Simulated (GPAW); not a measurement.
# Core-hole calculation of the B K edge in VCrB2 (Amm2)

Aim: the near-edge shape at the B K edge of VCrB2 (Amm2), and what the core hole does to it.

Main program and level: GPAW 26.7.0; X-ray absorption from dipole matrix elements to empty bands, plane-wave PAW LDA.

## Step 1: Starting point

Symmetry: Amm2, No. 38, orthorhombic system. Conventional cell: a = 2.928 Å, b = 2.973 Å, c = 7.897 Å, α = 90.00°, β = 90.00°, γ = 90.00°. Nearest to Cr lie 7 B at 2.18 to 2.30 Å. V has 7 B at 2.19 to 2.27 Å nearest. Nearest to B lie 2 B at 1.77 Å and 4 Cr at 2.18 Å and 3 V at 2.24 to 2.27 Å. Nearest to B lie 2 B at 1.77 Å and 4 V at 2.19 Å and 3 Cr at 2.22 to 2.30 Å. Farther neighbours are not listed.

Coordinates:

```cif
data_structure
_symmetry_space_group_name_H-M 'Amm2'
_symmetry_Int_Tables_number 38
_cell_length_a 2.9281
_cell_length_b 2.9730
_cell_length_c 7.8975
_cell_angle_alpha 90.000
_cell_angle_beta 90.000
_cell_angle_gamma 90.000
_cell_volume 68.75
loop_
_atom_site_label
_atom_site_type_symbol
_atom_site_symmetry_multiplicity
_atom_site_Wyckoff_symbol
_atom_site_fract_x
_atom_site_fract_y
_atom_site_fract_z
_atom_site_occupancy
Cr1 Cr 2 a 0.00000 0.50000 0.35370 1
V1 V 2 b 0.50000 0.00000 0.14781 1
B1 B 2 b 0.50000 0.00000 0.43574 1
B2 B 2 a 0.00000 0.50000 0.06275 1
```

## Step 2: Ground state of the crystal

A plain self-consistent run shows whether there is a gap and which moments survive; both decide the set-up of the core-hole run.

scf.py

```python
import numpy as np
from ase import Atoms
from ase.parallel import parprint, paropen
from gpaw import GPAW, PW, FermiDirac, Mixer, MixerDif, setup_paths
from gpaw.test import gen
setup_paths.insert(0, '.')
gen('B', name='nch1s', xcname='LDA', corehole=(1, 0, 0), write_xml=True)
from gpaw.mpi import world
world.barrier()

atoms = Atoms('CrVB2',
    cell=[[2.92808635, 0, 0],
     [0, 1.48648901, 3.94872825],
     [0, -1.48648901, 3.94872825]],
    scaled_positions=[[0, 0.85369861, 0.85369861],
     [0.5, 0.14780942, 0.14780942],
     [0.5, 0.43574125, 0.43574125],
     [0, 0.56275173, 0.56275173]],
    magmoms=[3.0, 2.0, 0.0, 0.0],
    pbc=True)
atoms.calc = calc = GPAW(legacy_gpaw=True, mode=PW(430, force_complex_dtype=True), xc='LDA', setups={2: 'nch1s'},
    kpts={'size': (8, 9, 9), 'gamma': True}, occupations=FermiDirac(0.05),
    charge=0, mixer=MixerDif(0.05, 8, 50), maxiter=150,
    convergence={'density': 0.0001, 'eigenstates': 1e-6}, txt='scf.txt')
energy = atoms.get_potential_energy() + calc.get_reference_energy()
ef = calc.get_fermi_level()
out = dict(energy=energy, fermi=ef, forces=atoms.get_forces().tolist(), magmoms=atoms.get_magnetic_moments().tolist())
parprint(f'all-electron energy {energy:.4f} eV, Fermi level {ef:.4f} eV')
ev = np.array([[calc.get_eigenvalues(k, s) for k in range(len(calc.get_ibz_k_points()))] for s in range(calc.get_number_of_spins())])
out['homo'], out['lumo'], out['counts'] = ev[ev < ef].max(), ev[ev > ef].min(), sorted(set((ev < ef).sum((0, 2)).tolist()))
out['filled'] = (ev[:, 0] < ef).sum(1).tolist()
import json
with paropen('out.json', 'w') as f:
    json.dump(out, f)
```

Launch:

```sh
OMP_NUM_THREADS=1 mpirun -n 4 gpaw python scf.py
```

Numbers of over 12 decimals in the logs are rounded to 6 here.

The program printed:

```text
Input parameters:
  convergence: {density: 0.0001,
                eigenstates: 1e-06}
  kpts: {gamma: True,
         size: (8, 9, 9)}
  maxiter: 150
  mixer: {backend: pulay,
          beta: 0.05,
          method: difference,
          nmaxold: 8,
          weight: 50}
  mode: {ecut: 430.0,
         force_complex_dtype: True,
         name: pw}
  occupations: {fixmagmom: False,
                name: fermi-dirac,
                width: 0.05}
  setups: {2: nch1s}

Initialize ...

[... PAW data sets ...]

Reference energy: -55619.513767  # eV

Spin-polarized calculation.
Initial magnetic moment: 5.000000

[... convergence settings ...]
Symmetries present (total): 4
  [... symmetry matrices ...]

648 k-points: 8 x 9 x 9 Monkhorst-Pack grid + [1/16,0.000000,0.000000]
125 k-points in the irreducible part of the Brillouin zone
       k-points in crystal coordinates                weights
   0:     0.00000000    0.00000000    0.00000000          1/648
   1:     0.00000000    0.11111111   -0.11111111          2/648
   2:     0.00000000    0.11111111    0.00000000          4/648
   3:     0.00000000    0.11111111    0.11111111          2/648
   4:     0.00000000    0.22222222   -0.22222222          2/648
   5:     0.00000000    0.22222222   -0.11111111          4/648
   6:     0.00000000    0.22222222    0.00000000          4/648
   7:     0.00000000    0.22222222    0.11111111          4/648
   8:     0.00000000    0.22222222    0.22222222          2/648
   9:     0.00000000    0.33333333   -0.33333333          2/648
          ...
 124:     0.50000000    0.44444444    0.44444444          2/648

Wave functions: Plane wave expansion
  Cutoff energy: 430.000 eV
  Number of coefficients (min, max): 671, 710
  Pulay-stress correction: 0.000000 eV/Ang^3 (de/decut=0.000000)
  Using FFTW library
  Wavefunction extrapolation:
    Improved wavefunction reuse through dual PAW basis

Occupation numbers: Fermi-Dirac:
  width: 0.0500  # eV

Eigensolver
   Davidson(niter=2)

Densities:
  Coarse grid: 15*21*21 grid
  Fine grid: 30*42*42 grid
  Total Charge: 0.000000

Density mixing:
  Method: difference
  Backend: pulay
  Linear mixing parameter: 0.05
  old densities: 8
  Width of damping distribution: 1.1
  Damping of long wavelength oscillations: 50

[... Hamiltonian set-up ...]
Number of atoms: 4
Number of atomic orbitals: 30
Number of bands in calculation: 22
Number of valence electrons: 25
Bands to converge: occupied

... initialized

Initializing position-dependent things.

Density initialized from atomic densities
Creating initial wave functions:
  22 bands from LCAO basis set

       Cr

       B

          B

          V

Atomic positions and initial magnetic moments

Positions:
   0 Cr     0.000000   -0.000000    6.742048    ( 0.0000,  0.0000,  3.0000)
   1 V      1.464043    0.000000    1.167318    ( 0.0000,  0.0000,  2.0000)
   2 B      1.464043   -0.000000    3.441248    ( 0.0000,  0.0000,  0.0000)
   3 B      0.000000    0.000000    4.444307    ( 0.0000,  0.0000,  0.0000)

Unit cell:
           periodic     x           y           z      points  spacing
  1. axis:    yes    2.928086    0.000000    0.000000    15     0.1952
  2. axis:    yes    0.000000    1.486489    3.948728    21     0.1325
  3. axis:    yes    0.000000   -1.486489    3.948728    21     0.1325

  Lengths:   2.928086   4.219254   4.219254
  Angles:   41.257446  90.000000  90.000000

Effective grid spacing dv^(1/3) = 0.1732

iter:   1   -38.722407                   +5.0009
iter:   2   -38.896287   -0.67  -1.13    +2.4545
iter:   3   -38.156186   -0.60  -1.20    +0.5565
iter:   4   -37.951858   -1.82  -1.52    +0.3132
iter:   5   -37.907028   -2.46  -1.60    +0.1378
iter:   6   -37.916785   -1.77  -1.71    +0.0283
iter:   7   -37.906692c  -2.26  -2.18    +0.0028
iter:   8   -37.903884   -2.55  -2.28    -0.0091
iter:   9   -37.899038c  -2.62  -2.42    -0.0067
iter:  10   -37.899388c  -2.89  -2.78    -0.0027
iter:  11   -37.899618c  -3.08  -2.86    -0.0013
iter:  12   -37.899545c  -3.12  -2.86    -0.0003
iter:  13   -37.899875c  -3.30  -3.22    +0.0001
iter:  14   -37.899953c  -3.50  -3.21    +0.0001
[...]
iter:  19   -37.900117c  -4.59  -3.69    +0.0001
iter:  20   -37.900125c  -4.75  -3.88    +0.0001
iter:  21   -37.900127c  -4.93  -3.84    +0.0000
iter:  22   -37.900130c  -5.23  -4.19c   +0.0000
iter:  23   -37.900132c  -5.36  -4.45c   +0.0000
iter:  24   -37.900133c  -5.63  -4.62c   +0.0000
iter:  25   -37.900134c  -5.81  -4.75c   +0.0000
iter:  26   -37.900134c  -5.99  -4.87c   +0.0000
iter:  27   -37.900135c  -6.22c -5.01c   +0.0000

Converged after 27 iterations.

Dipole moment: (-0.000000, 0.000000, 0.245093) |e|*Ang

Total magnetic moment: (0.000000, 0.000000, 0.000019)
Local magnetic moments:
   0 Cr ( 0.000000,  0.000000,  0.000044)
   1 V  ( 0.000000,  0.000000,  0.000004)
   2 B  ( 0.000000,  0.000000, -0.000001)
   3 B  ( 0.000000,  0.000000, -0.000001)

Energy contributions relative to reference atoms: (reference = -55619.513767)

Kinetic:         -1.956193
Potential:       -2.408511
External:        +0.000000
XC:             -33.773354
Entropy (-ST):   -0.019722
Local:           +0.247785
SIC:             +0.000000
--------------------------
Free energy:    -37.909996
Extrapolated:   -37.900135

Spin contamination: 0.000012 electrons
Showing only first 2 kpts
                      Up                     Down
 Kpt  Band  Eigenvalues  Occupancy  Eigenvalues  Occupancy
  0    10     10.26472    1.00000     10.26472    1.00000
  0    11     11.21261    0.99985     11.21262    0.99985
  0    12     11.55635    0.87524     11.55636    0.87522
  0    13     11.75158    0.12384     11.75160    0.12381

  1    10     10.38642    1.00000     10.38644    1.00000
  1    11     10.88046    1.00000     10.88047    1.00000
  1    12     10.92047    1.00000     10.92048    1.00000
  1    13     11.45547    0.98140     11.45547    0.98139

Fermi level: 11.65375

No gap
No difference between direct/indirect transitions

Forces in eV/Ang:
  0 Cr    0.00000    0.00000    0.05313
  1 V     0.00000    0.00000   -0.11691
  2 B     0.00000    0.00000    0.13338
  3 B     0.00000    0.00000   -0.07022
Scalar-relativistic atomic LDA calculation for B (Boron, Z=5)
Core hole in 1s state (1s occupation: 2.0)
300 radial gridpoints.
|------------------------------------------------|
|------------------------------------------------|
[... the atom generator's iteration count ...]

Energy contributions:
-------------------------
Kinetic:      +24.180604
XC:            -3.523894
Potential:    -45.007336
-------------------------
Total:        -24.350626

state      eigenvalue         ekin         rmax
-----------------------------------------------
1s^2.0 :    -6.565858    10.670813        0.212
2s^2.0 :    -0.344821     1.048488        1.518
2p^1.0 :    -0.136481     0.742001        1.561
-----------------------------------------------
(units: Bohr and Hartree)

Generating PAW setup
Kinetic energy of the core from tauc = 21.348427
Cutoffs:
rc(s)=1.200
rc(p)=1.200
rc(d)=1.200
rc(vbar)=1.080
rc(comp)=1.200
rc(nct)=1.200

Kinetic energy of the core states: 21.341627
Charge: 0.0
Core electrons: 2.0
Valence electrons: 3.0
Pseudo-core charge: 0.117059
Shape function alpha=6.944
Pseudo-electron charge 3.110279
state    eigenvalue         norm
--------------------------------
2s(2) :    -0.344821     1.005361
*s    :     0.655179
2p(1) :    -0.136481     0.982498
*p    :     0.863519
*d    :     0.000000
--------------------------------

Diagonalizing with gridspacing h=0.050

state   all-electron     PAW
-------------------------------
2s:      -0.344821    -0.345234
2p:      -0.136481    -0.136840
*d:                    0.041809
*f:                    0.072211
-------------------------------
all-electron energy -55657.4139 eV, Fermi level 11.6538 eV
```

It took 46 s on 4 MPI ranks of Intel Xeon Platinum 8375C at 2.90GHz (Ice Lake), shared host; peak memory 0.25 GiB.

The mesh shows no gap, so the system is treated as a metal and the core electron is put at the Fermi level (neutral cell).

## Step 3: Spectrum without a core hole, B atom 3

This cheap baseline ignores the attraction of the hole: it shows the absorber's empty states as they are in the ground state. The data set with a hole of occupation 0 only carries the core orbital.

The absorber has 2 B at 1.77 Å, 4 Cr at 2.18 Å, 2 V at 2.24 Å and 1 V at 2.27 Å (9-fold, site symmetry mm2).

xas.py

```python
import numpy as np
from ase import Atoms
from ase.parallel import parprint, paropen
from gpaw import GPAW, PW, FermiDirac, Mixer, MixerDif, setup_paths
from gpaw.test import gen
setup_paths.insert(0, '.')
gen('B', name='nch1s', xcname='LDA', corehole=(1, 0, 0), write_xml=True)
from gpaw.mpi import world
world.barrier()

atoms = Atoms('CrVB2',
    cell=[[2.92808635, 0, 0],
     [0, 1.48648901, 3.94872825],
     [0, -1.48648901, 3.94872825]],
    scaled_positions=[[0, 0.85369861, 0.85369861],
     [0.5, 0.14780942, 0.14780942],
     [0.5, 0.43574125, 0.43574125],
     [0, 0.56275173, 0.56275173]],
    magmoms=[3.0, 2.0, 0.0, 0.0],
    pbc=True)
atoms.calc = calc = GPAW(legacy_gpaw=True, mode=PW(430, force_complex_dtype=True), xc='LDA', setups={2: 'nch1s'},
    kpts={'size': (12, 12, 12), 'gamma': True}, occupations=FermiDirac(0.1),
    charge=0, mixer=MixerDif(0.05, 8, 50), maxiter=150,
    convergence={'density': 0.0001, 'eigenstates': 1e-6}, txt='scf.txt')
energy = atoms.get_potential_energy() + calc.get_reference_energy()
ef = calc.get_fermi_level()
out = dict(energy=energy, fermi=ef, forces=atoms.get_forces().tolist(), magmoms=atoms.get_magnetic_moments().tolist())
parprint(f'all-electron energy {energy:.4f} eV, Fermi level {ef:.4f} eV')
ev = np.array([[calc.get_eigenvalues(k, s) for k in range(len(calc.get_ibz_k_points()))] for s in range(calc.get_number_of_spins())])
out['homo'], out['lumo'], out['counts'] = ev[ev < ef].max(), ev[ev > ef].min(), sorted(set((ev < ef).sum((0, 2)).tolist()))
out['filled'] = (ev[:, 0] < ef).sum(1).tolist()

from ase.units import Ha
from gpaw.xas import dipole_matrix_elements
nb = int(calc.get_number_of_electrons() / 2) + 34
top = nb
nscf = calc.fixed_density(kpts={'size': (7, 7, 7), 'gamma': True},
    convergence={'eigenstates': 1.0}, txt='nscf.txt')
nscf.diagonalize_full_hamiltonian(nbands=nb)
cell = atoms.cell.array
ops = [cell.T @ U.T @ np.linalg.inv(cell.T) for U in nscf.wfs.kd.symmetry.op_scc]
E = np.arange(-25, 34, 0.1)
fwhm = np.interp(E, [4, 25], [0.9, 3.5])
Y, X, zero, highest = 0, 0, 1e9, 1e9
for spin in range(nscf.get_number_of_spins()):
    wfs = nscf.wfs
    mine = wfs.bd.get_slice()  # this rank's bands
    A = dipole_matrix_elements(wfs.setups[2])
    eps = np.zeros((wfs.kd.nibzkpts, nb))
    d = np.zeros((3, A.shape[1], wfs.kd.nibzkpts, nb), complex)
    for kpt in wfs.kpt_u:
        if kpt.s == spin and 2 in kpt.P_ani:
            eps[kpt.k, mine] = kpt.eps_n * Ha
            d[:, :, kpt.k, mine] = (kpt.weight * wfs.nspins / 2) ** 0.5 * np.inner(A, kpt.P_ani[2])
    world.sum(eps)
    world.sum(d)
    T = np.einsum('amkn,bmkn->abkn', d, d.conj()).real
    T = sum(np.einsum('ai,ijkn,bj->abkn', R, T, R) for R in ops) / len(ops)
    empty = eps > ef
    zero, highest = min(zero, eps[empty].min()), min(highest, eps[:, top - 1].min())
    lines = [(eps, T, empty)] if spin == 0 else lines + [(eps, T, empty)]
for eps, T, empty in lines:
    f = np.einsum('aakn->akn', T).reshape(3, -1)
    x = eps.ravel() - zero
    w = np.interp(x, E, fwhm) / 2.35482
    g = np.exp(-0.5 * ((E[:, None] - x) / w) ** 2) / (w * (2 * np.pi) ** 0.5)
    Y = Y + (f * empty.ravel()) @ g.T
    X = X + (f * ~empty.ravel()) @ g.T
out.update(E=E.round(2).tolist(), xas=Y.tolist(), xes=X.tolist(), zero=zero, valid=highest - zero, nk=len(eps), nb=nb)
for i in range(0, len(E), 10):
    parprint(f'{E[i]:7.2f}', *(f'{v:10.3e}' for v in Y[:, i]))
import json
with paropen('out.json', 'w') as f:
    json.dump(out, f)
```

Launch:

```sh
OMP_NUM_THREADS=1 mpirun -n 4 gpaw python xas.py
```

The program printed:

```text
Input parameters:
  convergence: {density: 0.0001,
                eigenstates: 1e-06}
  kpts: {gamma: True,
         size: (12, 12, 12)}
  maxiter: 150
  mixer: {backend: pulay,
          beta: 0.05,
          method: difference,
          nmaxold: 8,
          weight: 50}
  mode: {ecut: 430.0,
         force_complex_dtype: True,
         name: pw}
  occupations: {fixmagmom: False,
                name: fermi-dirac,
[...]
2s:      -0.344821    -0.345234
2p:      -0.136481    -0.136840
*d:                    0.041809
*f:                    0.072211
-------------------------------
all-electron energy -55657.4171 eV, Fermi level 11.6460 eV
 -25.00 1.467e-251 1.371e-251 1.206e-251
 -24.00 8.494e-242 7.958e-242 6.979e-242
 -23.00 3.134e-232 2.946e-232 2.578e-232
 -22.00 7.370e-223 6.955e-223 6.084e-223
[...]
32.00  6.512e-04  7.072e-04  6.954e-04
  33.00  5.855e-04  6.790e-04  6.474e-04
[key lines of the parts left out:]
Converged after 30 iterations.
Dipole moment: (0.000000, 0.000000, 0.245362) |e|*Ang
Free energy:    -37.939479
Fermi level: 11.64596
```

It took 2.1 min on 4 MPI ranks; peak memory 0.37 GiB.

The B K spectrum, B atom 3, no core hole (energy from the lowest empty level; intensity scaled to a mean of 1 over the first 20 eV; polarised curves are means over the symmetry-equivalent atoms):

```
E (eV)  isotropic  ε ∥ x  ε ∥ y  ε ∥ z
  -2.0       0.00   0.00   0.00   0.00
  -1.0       0.00   0.00   0.00   0.00
   0.0       0.19   0.24   0.21   0.11
   1.0       0.45   0.45   0.50   0.39
   2.0       0.60   0.96   0.44   0.42
   3.0       0.61   0.93   0.36   0.52
   4.0       0.99   1.05   0.73   1.20
   5.0       1.03   0.16   1.33   1.59
   6.0       1.25   0.05   2.84   0.85
   7.0       1.16   0.19   2.95   0.35
   8.0       0.70   0.86   0.81   0.43
   9.0       0.97   1.35   0.43   1.15
  10.0       1.18   1.43   0.34   1.76
  11.0       1.39   1.46   0.50   2.20
  12.0       1.53   1.90   0.77   1.92
  13.0       1.19   1.63   0.79   1.15
  14.0       1.08   1.50   0.91   0.83
  15.0       1.14   1.43   1.17   0.82
  16.0       1.04   1.19   1.11   0.83
  17.0       1.01   1.08   1.00   0.94
  18.0       1.04   1.04   1.11   0.98
  19.0       1.03   1.01   1.21   0.87
  20.0       0.98   1.05   1.15   0.73
  21.0       0.87   1.07   0.89   0.64
  22.0       0.68   0.92   0.56   0.57
  23.0       0.54   0.70   0.37   0.55
  24.0       0.51   0.56   0.39   0.58
  25.0       0.55   0.50   0.50   0.64
  26.0       0.59   0.49   0.59   0.69
  27.0       0.63   0.51   0.64   0.74
  28.0       0.68   0.56   0.67   0.81
  29.0       0.71   0.59   0.68   0.85
  30.0       0.69   0.60   0.67   0.81
  31.0       0.65   0.60   0.65   0.71
  32.0       0.61   0.58   0.63   0.62
```

Main maxima below 24 eV (height): 2.1 eV (0.61), 4.0 eV (0.99), 6.5 eV (1.41), 11.8 eV (1.55), 14.9 eV (1.14) and 18.2 eV (1.05). A K edge sees empty p states on the absorber.

The same matrix elements for filled bands give the B K emission of B atom 3 (ground-state approximation; energy from the lowest empty level, largest value 1):

```
E (eV)  emission
-24.00      0.00
-23.25      0.00
-22.50      0.00
-21.75      0.00
-21.00      0.00
-20.25      0.00
-19.50      0.00
-18.75      0.00
-18.00      0.00
-17.25      0.00
-16.50      0.00
-15.75      0.00
-15.00      0.00
-14.25      0.00
-13.50      0.00
-12.75      0.00
-12.00      0.02
-11.25      0.05
-10.50      0.07
 -9.75      0.09
 -9.00      0.07
 -8.25      0.14
 -7.50      0.13
 -6.75      0.32
 -6.00      0.26
 -5.25      0.48
 -4.50      0.81
 -3.75      0.93
 -3.00      0.85
 -2.25      0.34
 -1.50      0.14
 -0.75      0.07
  0.00      0.04
  0.75      0.00
  1.50      0.00
  2.25      0.00
  3.00      0.00
```

Emission maxima: -6.6 eV (0.34) and -3.4 eV (1.00).

(Continued in part 2 of 4.)

[Banner, clock and machine lines of the logs are left out without a mark of their own.]

[Logs are printed without paths, hosts, clocks, repeated set-up lines and the standing remarks that a program may print on its own settings, such as how far it seeks lower states.]

[Hosts, paths, dates, database ids (printed as entryN), source tags and the programs' standing remarks are cut or masked in the printed files.]

[Lists of maxima count a maximum above −3 eV only where it reaches 4 % of the highest in the window and stands out from its surroundings by 2 % of it (1.5 % where it reaches 55 %); shoulders and weaker maxima are passed over, and of the rest the first, up to two pre-edge ones and the few strongest are named.]
